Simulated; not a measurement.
# A breaking trace: apex to apex contact, between Ir (111) faces with pyramids

Aim: conductance and force as the electrodes are drawn apart.

Calculated with an electronic-structure code; DFT PBE, plane waves, PAW; relaxation of a junction, electrodes held but for their tips, in the first sound run; inputs show where later runs differ.

Report form: the programs' logs are mostly left out.

## Step 1: The starting structure

The cell holds 62 atoms: 62 Ir. Its edges and angles: a = 8.210 Å, b = 8.210 Å, c = 22.259 Å, α = 90.0°, β = 90.0°, γ = 60.0°. Electrodes: Ir (111) 3x3 face with a four-atom pyramid; the apex atoms were set 2.463 Å apart. Regions: lower lead, 31 atoms (31 Ir); upper lead, 31 atoms (31 Ir). The structure is stacked along c, and the current runs across the ab planes.

## Step 2: Relaxing the junction, displacement 0 Å

The electrodes' tips relax, while 54 atoms stay at the lead's spacing, so that the ends still repeat as a lead.

File input.yaml:

```yaml
crystal:
  lattice:
    - [8.2095097296, 0.0, 0.0]
    - [4.1047548648, 7.1096439784, 0.0]
    - [0.0, 0.0, 22.2591544189]
  atoms:
    - { symbol: Ir, position: [0.722222222, 0.722222222, 0.0] }
    - { symbol: Ir, position: [0.722222222, 0.055555556, 0.0] }
    - { symbol: Ir, position: [0.722222222, 0.388888889, 0.0] }
    - { symbol: Ir, position: [0.055555556, 0.722222222, 0.0] }
    - { symbol: Ir, position: [0.055555556, 0.055555556, 0.0] }
    - { symbol: Ir, position: [0.055555556, 0.388888889, 0.0] }
    - { symbol: Ir, position: [0.388888889, 0.722222222, 0.0] }
    - { symbol: Ir, position: [0.388888889, 0.055555556, 0.0] }
[... 50 atom lines left out ...]
    - { symbol: Ir, position: [0.944444444, 0.277777778, 0.899621275] }
    - { symbol: Ir, position: [0.277777778, 0.611111111, 0.899621275] }
    - { symbol: Ir, position: [0.277777778, 0.944444444, 0.899621275] }
    - { symbol: Ir, position: [0.277777778, 0.277777778, 0.899621275] }
kpoints:
  mp_grid: { grid: [2, 2, 1] }
scf:
  occupations: { method: fermi_dirac, width: 0.1 }
hamiltonian:
  xc: pbe
relax:
  constraints:
    - { sites: [0, 1, 2, 3, 4, 5, 6, 7, 8, 9, 10, 11, 12, 13, 14, 15, 16, 17, 18, 19, 20, 21, 22, 23, 24, 25, 26, 35, 36, 37, 38, 39, 40, 41, 42, 43, 44, 45, 46, 47, 48, 49, 50, 51, 52, 53, 54, 55, 56, 57, 58, 59, 60, 61] }
  f_tol: 0.05
  max_steps: 45
```

Command:

```console
$ dft run input.yaml --threads 16 --pin off --max-ram 61440MiB --backend cuda --events-out ev --progress --plain --runs-dir out --max-vram 78GiB
```

Elapsed: 6.2 s, on 1 × NVIDIA GB200 with 16 threads of Arm Neoverse V2, shared host; peak memory 1.5 GiB; 9.8 s of CPU time.

Step by step:

```csv
step,energy less that of the first step (eV),largest force component (eV/Å)
1,0.0000,2.1730
2,-0.9826,1.7138
3,-1.2501,0.3554
4,-1.2603,0.1585
5,-1.2620,0.0112
```

The run keeps the 12 symmetry operations that it works with, so distortions that break them were not tested.

The atoms that moved most (Å):

```csv
atom,dx,dy,dz,length
Ir35,0.000,0.109,0.111,0.156
Ir33,-0.095,-0.055,0.111,0.156
Ir34,0.095,-0.055,0.111,0.156
Ir28,0.095,0.055,-0.111,0.156
Ir29,-0.095,0.055,-0.111,0.156
Ir30,0.000,-0.109,-0.111,0.156
Ir32,0.000,0.000,0.070,0.070
Ir31,0.000,0.000,-0.070,0.070
```

Numbers from this step:

| Item | Value |
| --- | --- |
| energy at zero smearing | -739960.8564 eV |

The largest force component on a free atom ends at 0.011 eV/Å, under the limit of 0.05. The apex atoms end 2.60 Å apart.

## Step 3: Transmission between the leads, displacement 0 Å

This step: DFT PBE, plane waves, PAW; transmission of a junction between electrodes.

The cell is now read as a scatterer between two semi-infinite leads, named by two sites one period apart. The scattering states in its self-consistent potential are matched to the leads' states at each energy. A mesh across the current samples the surface zone of the faces.

File input.yaml:

```yaml
crystal:
  lattice:
    - [8.2095097296, 0.0, 0.0]
    - [4.1047548648, 7.1096439784, 0.0]
    - [0.0, 0.0, 22.2591544189]
  atoms:
    - { symbol: Ir, position: [0.722222222, 0.722222222, 0.0] }
    - { symbol: Ir, position: [0.722222222, 0.055555556, 0.0] }
    - { symbol: Ir, position: [0.722222222, 0.388888889, 0.0] }
    - { symbol: Ir, position: [0.055555556, 0.722222222, 0.0] }
    - { symbol: Ir, position: [0.0555555557, 0.0555555557, 0.0] }
    - { symbol: Ir, position: [0.0555555557, 0.3888888887, 0.0] }
    - { symbol: Ir, position: [0.388888889, 0.722222222, 0.0] }
    - { symbol: Ir, position: [0.3888888887, 0.0555555557, 0.0] }
[... 50 atom lines left out ...]
    - { symbol: Ir, position: [0.944444444, 0.277777778, 0.899621275] }
    - { symbol: Ir, position: [0.277777778, 0.611111111, 0.899621275] }
    - { symbol: Ir, position: [0.277777778, 0.944444444, 0.899621275] }
    - { symbol: Ir, position: [0.277777778, 0.277777778, 0.899621275] }
kpoints:
  mp_grid: { grid: [4, 4, 1] }
scf:
  occupations: { method: fermi_dirac, width: 0.1 }
hamiltonian:
  xc: pbe
output:
  transmission:
    leads: [[53, 0]]
    e_range: [-0.42, 0.42]
    de: 0.035
    kmesh: [4, 4]
  write_potential: true
  write_density: true
  volumetric_format: npy
```

Elapsed: 76 s, on 1 × NVIDIA GB200 with 16 threads; peak memory 5.9 GiB.

This step gave:

```yaml
energy_at_zero_smearing: -739962.8045 eV
transmission_at_the_energy_nearest_the_fermi_level_one_spin: 1.080
step_of_the_lead_s_hamiltonian: 30.5 meV
conductance_of_the_junction: 1.141 G₀
conductance_of_the_bulk_lead_a_3x3_cell_mean_over_the_mesh: 13.07 G₀
channels_of_the_bulk_lead_one_spin_mean_over_the_mesh: 13.25
```

Table of transmission, one spin by energy, zero at the Fermi level:

energy (eV), transmission, one spin and a bar from the least value:
```
   -0.420       1.77 #########################
   -0.385       1.74 #########################
   -0.350       1.59 ####################
   -0.315       1.38 ##############
   -0.280       1.07 #####
   -0.245       0.97 ##
   -0.210       0.95 ##
   -0.175       0.90 
   -0.140       0.90 
   -0.105       0.92 #
   -0.070       0.95 ##
   -0.035       1.00 ###
    0.000       1.08 #####
    0.035       1.25 ##########
    0.070       1.49 #################
    0.105       1.72 ########################
    0.140       1.86 ############################
    0.175       1.81 ###########################
    0.210       1.93 ##############################
    0.245       1.83 ###########################
    0.280       1.93 ##############################
    0.315       1.72 ########################
    0.350       1.48 #################
    0.385       1.47 #################
    0.420       1.40 ###############
```

Open channels of the lead, one spin against energy, zero at the Fermi level:

```csv
energy (eV),"open channels of the lead, one spin"
-0.420,15.5
-0.385,14
-0.350,14.8
-0.315,14.6
-0.280,13
-0.245,12.9
-0.210,12.9
-0.175,12.9
-0.140,12.9
-0.105,12.9
-0.070,12.9
-0.035,12.5
0.000,13.2
0.035,13.2
0.070,13.6
0.105,13.6
0.140,13.2
0.175,14.4
0.210,15.4
0.245,15.1
0.280,14.8
0.315,14.4
0.350,15.1
0.385,15.9
0.420,16.6
```

Table of planar mean of the electrostatic potential energy, less the Fermi level by z:

```csv
z (Å),"planar mean of the electrostatic potential energy, less the Fermi level (eV)"
0.0,-24.4
0.5,-15.1
1.0,-2.39
1.5,-7.66
2.0,-21.9
2.5,-21.4
3.0,-6.80
3.5,-2.58
4.0,-15.9
4.5,-23.9
5.0,-13.6
5.5,-0.516
6.0,-1.14
6.5,-4.57
7.0,-2.57
7.5,2.42
8.0,3.44
8.5,2.36
9.0,2.55
9.5,4.17
10.0,4.92
10.5,4.20
11.0,2.60
11.5,2.36
12.0,3.40
12.5,2.60
13.0,-2.33
13.5,-4.66
14.0,-1.36
14.5,-0.364
15.0,-12.7
15.5,-23.7
16.0,-16.3
16.5,-2.81
17.0,-6.43
17.5,-20.9
18.0,-22.4
18.5,-8.45
19.0,-2.04
19.5,-14.3
20.0,-24.2
20.5,-15.6
21.0,-2.70
21.5,-7.43
22.0,-21.5
```

By hand: the program gives 1.5152 × 10^14 S/m² over the cell's cross-section of 58.37 Å² = 5.837 × 10^-19 m², so one cell conducts 8.844 × 10^-5 S. Divided by G0 = 2e²/h = 7.748 × 10^-5 S this is 1.14 G0, a resistance of 11.3 kΩ.

The conductance is 1.14 G₀. The lead's Hamiltonian steps by 30.5 meV, which the program calls too much for a lead. The largest term of the program's error estimate is 35 %, from the steps of its leads' Hamiltonians or their offsets.

## Step 4: Relaxing the junction, displacement 0.3 Å

This step: DFT PBE, plane waves, PAW; relaxation of a junction, electrodes held but for their tips.

The electrodes are moved to a displacement of 0.3 Å, starting from the last relaxed geometry, with the added length put in thirds behind each tip atom and into one gap between the tips; the free atoms then relax.

The cell differs from the one that the last finished run ended in (c 22.259 → 22.559 Å).

File input.yaml:

```yaml
crystal:
  lattice:
    - [8.2095097296, 0.0, 0.0]
    - [4.1047548648, 7.1096439784, 0.0]
    - [0.0, 0.0, 22.5591544189]
  atoms:
    - { symbol: Ir, position: [0.722222222, 0.722222222, 0.0] }
    - { symbol: Ir, position: [0.722222222, 0.055555556, 0.0] }
    - { symbol: Ir, position: [0.722222222, 0.388888889, 0.0] }
    - { symbol: Ir, position: [0.055555556, 0.722222222, 0.0] }
    - { symbol: Ir, position: [0.055555556, 0.055555556, 0.0] }
    - { symbol: Ir, position: [0.055555556, 0.388888889, 0.0] }
    - { symbol: Ir, position: [0.388888889, 0.722222222, 0.0] }
    - { symbol: Ir, position: [0.388888889, 0.055555556, 0.0] }
[... 50 atom lines left out ...]
    - { symbol: Ir, position: [0.944444444, 0.277777778, 0.900956149] }
    - { symbol: Ir, position: [0.277777778, 0.611111111, 0.900956149] }
    - { symbol: Ir, position: [0.277777778, 0.944444444, 0.900956149] }
    - { symbol: Ir, position: [0.277777778, 0.277777778, 0.900956149] }
kpoints:
  mp_grid: { grid: [2, 2, 1] }
scf:
  occupations: { method: fermi_dirac, width: 0.1 }
hamiltonian:
  xc: pbe
relax:
  constraints:
    - { sites: [0, 1, 2, 3, 4, 5, 6, 7, 8, 9, 10, 11, 12, 13, 14, 15, 16, 17, 18, 19, 20, 21, 22, 23, 24, 25, 26, 35, 36, 37, 38, 39, 40, 41, 42, 43, 44, 45, 46, 47, 48, 49, 50, 51, 52, 53, 54, 55, 56, 57, 58, 59, 60, 61] }
  f_tol: 0.05
  max_steps: 45
```

Elapsed: 4.8 s, on 1 × NVIDIA GB200 with 16 threads; peak memory 1.6 GiB.

The steps of the relaxation:

```csv
step,energy less that of the first step (eV),largest force component (eV/Å)
1,0.0000,1.0699
2,-0.1248,0.1867
3,-0.1332,0.1111
4,-0.1355,0.0208
```

Forces are held to the 12 operations that the run works with; a distortion that breaks them can't arise in this run.

The atoms that moved most (Å):

```csv
atom,dx,dy,dz,length
Ir32,0.000,0.000,0.107,0.107
Ir31,0.000,0.000,-0.107,0.107
```

By hand: the energy changes by +0.4907 eV over 0.30 Å, a mean force of 1.636 eV/Å × 1.602 = 2.62 nN, on the relaxations' thin mesh.

The largest force component on a free atom ends at 0.021 eV/Å, under the limit of 0.05. The apex atoms end 2.92 Å apart.

## Step 5: Transmission, displacement 0.3 Å

This step: DFT PBE, plane waves, PAW; transmission of a junction between electrodes.

The transmission is computed for this geometry in the same way.

File input.yaml:

```yaml
crystal:
  lattice:
    - [8.2095097296, 0.0, 0.0]
    - [4.1047548648, 7.1096439784, 0.0]
    - [0.0, 0.0, 22.5591544189]
  atoms:
    - { symbol: Ir, position: [0.722222222, 0.722222222, -2.0e-10] }
    - { symbol: Ir, position: [0.722222222, 0.055555556, -2.0e-10] }
    - { symbol: Ir, position: [0.722222222, 0.388888889, -2.0e-10] }
    - { symbol: Ir, position: [0.055555556, 0.722222222, -2.0e-10] }
    - { symbol: Ir, position: [0.0555555557, 0.0555555557, -2.0e-10] }
    - { symbol: Ir, position: [0.0555555557, 0.3888888887, -2.0e-10] }
    - { symbol: Ir, position: [0.388888889, 0.722222222, -2.0e-10] }
    - { symbol: Ir, position: [0.3888888887, 0.0555555557, -2.0e-10] }
[... 50 atom lines left out ...]
    - { symbol: Ir, position: [0.944444444, 0.277777778, 0.9009561488] }
    - { symbol: Ir, position: [0.277777778, 0.611111111, 0.9009561488] }
    - { symbol: Ir, position: [0.277777778, 0.944444444, 0.9009561488] }
    - { symbol: Ir, position: [0.277777778, 0.277777778, 0.9009561488] }
kpoints:
  mp_grid: { grid: [4, 4, 1] }
scf:
  occupations: { method: fermi_dirac, width: 0.1 }
hamiltonian:
  xc: pbe
output:
  transmission:
    leads: [[53, 0]]
    e_range: [-0.42, 0.42]
    de: 0.035
    kmesh: [4, 4]
  write_potential: true
  write_density: true
  volumetric_format: npy
```

Wall time 70 s (1 × NVIDIA GB200 with 16 threads); peak memory 5.8 GiB; 10 min of CPU time.

This step gave:

```yaml
energy_at_zero_smearing: -739962.3014 eV
transmission_at_the_energy_nearest_the_fermi_level_one_spin: 1.022
step_of_the_lead_s_hamiltonian: 31.5 meV
conductance_of_the_junction: 1.013 G₀
```

The transmission, one spin by energy, zero at the Fermi level:

```csv
energy (eV),"transmission, one spin"
-0.420,1.35
-0.385,1.35
-0.350,1.28
-0.315,1.17
-0.280,0.945
-0.245,0.867
-0.210,0.829
-0.175,0.811
-0.140,0.832
-0.105,0.860
-0.070,0.901
-0.035,0.964
0.000,1.02
0.035,1.06
0.070,1.11
0.105,1.08
0.140,1.06
0.175,1.40
0.210,1.53
0.245,1.39
0.280,1.77
0.315,1.87
0.350,1.91
0.385,2.11
0.420,1.98
```

The conductance is 1.01 G₀. The conductance is 0.89 times that of the last run that gave one. The lead's Hamiltonian steps by 31.5 meV, which the program calls too much for a lead. The largest term of the program's error estimate is 22 %, from the steps of its leads' Hamiltonians or their offsets.

## Step 6: Relaxing the junction, displacement 0.6 Å

This step: DFT PBE, plane waves, PAW; relaxation of a junction, electrodes held but for their tips.

The electrodes are moved to a displacement of 0.6 Å, starting from the last relaxed geometry, with the added length put in thirds behind each tip atom and into one gap between the tips; the free atoms then relax.

The cell differs from the one that the last finished run ended in (c 22.559 → 22.859 Å).

File input.yaml:

```yaml
crystal:
  lattice:
    - [8.2095097296, 0.0, 0.0]
    - [4.1047548648, 7.1096439784, 0.0]
    - [0.0, 0.0, 22.8591544189]
  atoms:
    - { symbol: Ir, position: [0.722222222, 0.722222222, 0.0] }
    - { symbol: Ir, position: [0.722222222, 0.055555556, 0.0] }
    - { symbol: Ir, position: [0.722222222, 0.388888889, 0.0] }
    - { symbol: Ir, position: [0.055555556, 0.722222222, 0.0] }
    - { symbol: Ir, position: [0.055555556, 0.055555556, 0.0] }
    - { symbol: Ir, position: [0.055555556, 0.388888889, 0.0] }
    - { symbol: Ir, position: [0.388888889, 0.722222222, 0.0] }
    - { symbol: Ir, position: [0.388888889, 0.055555556, 0.0] }
[... 50 atom lines left out ...]
    - { symbol: Ir, position: [0.944444444, 0.277777778, 0.902255985] }
    - { symbol: Ir, position: [0.277777778, 0.611111111, 0.902255985] }
    - { symbol: Ir, position: [0.277777778, 0.944444444, 0.902255985] }
    - { symbol: Ir, position: [0.277777778, 0.277777778, 0.902255985] }
kpoints:
  mp_grid: { grid: [2, 2, 1] }
scf:
  occupations: { method: fermi_dirac, width: 0.1 }
hamiltonian:
  xc: pbe
relax:
  constraints:
    - { sites: [0, 1, 2, 3, 4, 5, 6, 7, 8, 9, 10, 11, 12, 13, 14, 15, 16, 17, 18, 19, 20, 21, 22, 23, 24, 25, 26, 35, 36, 37, 38, 39, 40, 41, 42, 43, 44, 45, 46, 47, 48, 49, 50, 51, 52, 53, 54, 55, 56, 57, 58, 59, 60, 61] }
  f_tol: 0.05
  max_steps: 45
```

Elapsed: 3.7 s, on 1 × NVIDIA GB200 with 16 threads; peak memory 1.6 GiB.

Relaxation path:

```csv
step,energy less that of the first step (eV),largest force component (eV/Å)
1,0.0000,1.4638
2,-0.1525,1.1171
3,-0.2199,0.0563
4,-0.2205,0.0033
```

The run keeps the 12 symmetry operations that it works with, so distortions that break them were not tested.

The atoms that moved most (Å):

```csv
atom,dx,dy,dz,length
Ir31,0.000,0.000,-0.141,0.141
Ir32,0.000,0.000,0.141,0.141
Ir33,0.002,0.001,0.012,0.012
Ir34,-0.002,0.001,0.012,0.012
Ir35,0.000,-0.002,0.012,0.012
Ir28,-0.002,-0.001,-0.012,0.012
Ir29,0.002,-0.001,-0.012,0.012
Ir30,0.000,0.002,-0.012,0.012
```

The largest force component on a free atom ends at 0.003 eV/Å, under the limit of 0.05. The apex atoms end 3.30 Å apart.

## Step 7: Transmission between the leads, displacement 0.6 Å

This step: DFT PBE, plane waves, PAW; transmission of a junction between electrodes.

File input.yaml:

```yaml
crystal:
  lattice:
    - [8.2095097296, 0.0, 0.0]
    - [4.1047548648, 7.1096439784, 0.0]
    - [0.0, 0.0, 22.8591544189]
  atoms:
    - { symbol: Ir, position: [0.722222222, 0.722222222, -2.0e-10] }
    - { symbol: Ir, position: [0.722222222, 0.055555556, -2.0e-10] }
    - { symbol: Ir, position: [0.722222222, 0.388888889, -2.0e-10] }
    - { symbol: Ir, position: [0.055555556, 0.722222222, -2.0e-10] }
    - { symbol: Ir, position: [0.0555555557, 0.0555555557, -2.0e-10] }
    - { symbol: Ir, position: [0.0555555557, 0.3888888887, -2.0e-10] }
    - { symbol: Ir, position: [0.388888889, 0.722222222, -2.0e-10] }
    - { symbol: Ir, position: [0.3888888887, 0.0555555557, -2.0e-10] }
[... 50 atom lines left out ...]
    - { symbol: Ir, position: [0.944444444, 0.277777778, 0.9022559848] }
    - { symbol: Ir, position: [0.277777778, 0.611111111, 0.9022559848] }
    - { symbol: Ir, position: [0.277777778, 0.944444444, 0.9022559848] }
    - { symbol: Ir, position: [0.277777778, 0.277777778, 0.9022559848] }
kpoints:
  mp_grid: { grid: [4, 4, 1] }
scf:
  occupations: { method: fermi_dirac, width: 0.1 }
hamiltonian:
  xc: pbe
output:
  transmission:
    leads: [[53, 0]]
    e_range: [-0.42, 0.42]
    de: 0.035
    kmesh: [4, 4]
  write_potential: true
  write_density: true
  volumetric_format: npy
```

Run time: 72 s. Hardware: 1 × NVIDIA GB200 with 16 threads; peak memory 5.8 GiB.

Transmission, one spin against energy, zero at the Fermi level:

```csv
energy (eV),"transmission, one spin"
-0.420,1.02
-0.385,1.01
-0.350,1.03
-0.315,1.03
-0.280,0.948
-0.245,0.907
-0.210,0.900
-0.175,0.885
-0.140,0.906
-0.105,0.929
-0.070,0.961
-0.035,1.00
0.000,1.01
0.035,0.994
0.070,0.961
0.105,0.931
0.140,0.847
0.175,0.878
0.210,1.23
0.245,1.06
0.280,1.20
0.315,1.38
0.350,1.63
0.385,1.83
0.420,2.06
```

The conductance is 0.991 G₀. The conductance is 0.98 times that of the last run that gave one. The lead's Hamiltonian steps by 32.4 meV, which the program calls too much for a lead. The largest term of the program's error estimate is 12 %, from band edges of the leads and from resonances.

## Step 8: Relaxation of the scattering region, displacement 0.9 Å

This step: DFT PBE, plane waves, PAW; relaxation of a junction, electrodes held but for their tips.

The electrodes are moved to a displacement of 0.9 Å, starting from the last relaxed geometry, with the added length put in thirds behind each tip atom and into one gap between the tips; the free atoms then relax.

The cell differs from the one that the last finished run ended in (c 22.859 → 23.159 Å).

File input.yaml:

```yaml
crystal:
  lattice:
    - [8.2095097296, 0.0, 0.0]
    - [4.1047548648, 7.1096439784, 0.0]
    - [0.0, 0.0, 23.1591544189]
  atoms:
    - { symbol: Ir, position: [0.722222222, 0.722222222, 0.0] }
    - { symbol: Ir, position: [0.722222222, 0.055555556, 0.0] }
    - { symbol: Ir, position: [0.722222222, 0.388888889, 0.0] }
    - { symbol: Ir, position: [0.055555556, 0.722222222, 0.0] }
    - { symbol: Ir, position: [0.055555556, 0.055555556, 0.0] }
    - { symbol: Ir, position: [0.055555556, 0.388888889, 0.0] }
    - { symbol: Ir, position: [0.388888889, 0.722222222, 0.0] }
    - { symbol: Ir, position: [0.388888889, 0.055555556, 0.0] }
[... 50 atom lines left out ...]
    - { symbol: Ir, position: [0.944444444, 0.277777778, 0.903522145] }
    - { symbol: Ir, position: [0.277777778, 0.611111111, 0.903522145] }
    - { symbol: Ir, position: [0.277777778, 0.944444444, 0.903522145] }
    - { symbol: Ir, position: [0.277777778, 0.277777778, 0.903522145] }
kpoints:
  mp_grid: { grid: [2, 2, 1] }
scf:
  occupations: { method: fermi_dirac, width: 0.1 }
hamiltonian:
  xc: pbe
relax:
  constraints:
    - { sites: [0, 1, 2, 3, 4, 5, 6, 7, 8, 9, 10, 11, 12, 13, 14, 15, 16, 17, 18, 19, 20, 21, 22, 23, 24, 25, 26, 35, 36, 37, 38, 39, 40, 41, 42, 43, 44, 45, 46, 47, 48, 49, 50, 51, 52, 53, 54, 55, 56, 57, 58, 59, 60, 61] }
  f_tol: 0.05
  max_steps: 45
```

It took 3.2 s on 1 × NVIDIA GB200 with 16 threads; peak memory 1.5 GiB; 7.8 s of CPU time.

The steps of the relaxation:

```csv
step,energy less that of the first step (eV),largest force component (eV/Å)
1,0.0000,1.7171
2,-0.1332,1.4943
3,-0.2358,0.0458
4,-0.2358,0.0465
```

The run keeps the 12 symmetry operations that it works with, so distortions that break them were not tested.

The atoms that moved most (Å):

```csv
atom,dx,dy,dz,length
Ir31,0.000,0.000,-0.134,0.134
Ir32,0.000,0.000,0.134,0.134
Ir33,0.002,0.001,0.010,0.010
Ir28,-0.002,-0.001,-0.010,0.010
Ir34,-0.002,0.001,0.010,0.010
Ir35,0.000,-0.002,0.010,0.010
Ir30,0.000,0.002,-0.010,0.010
Ir29,0.002,-0.001,-0.010,0.010
```

The largest force component on a free atom ends at 0.047 eV/Å, under the limit of 0.05. The apex atoms end 3.67 Å apart.

(Continued in part 2 of 3.)

[Logs are printed without paths, hosts, clocks, repeated set-up lines and the standing remarks that a program may print on its own settings, such as how far it seeks lower states.]

[Hosts, paths, dates, database ids (printed as entryN), source tags and the programs' standing remarks are cut or masked in the printed files.]
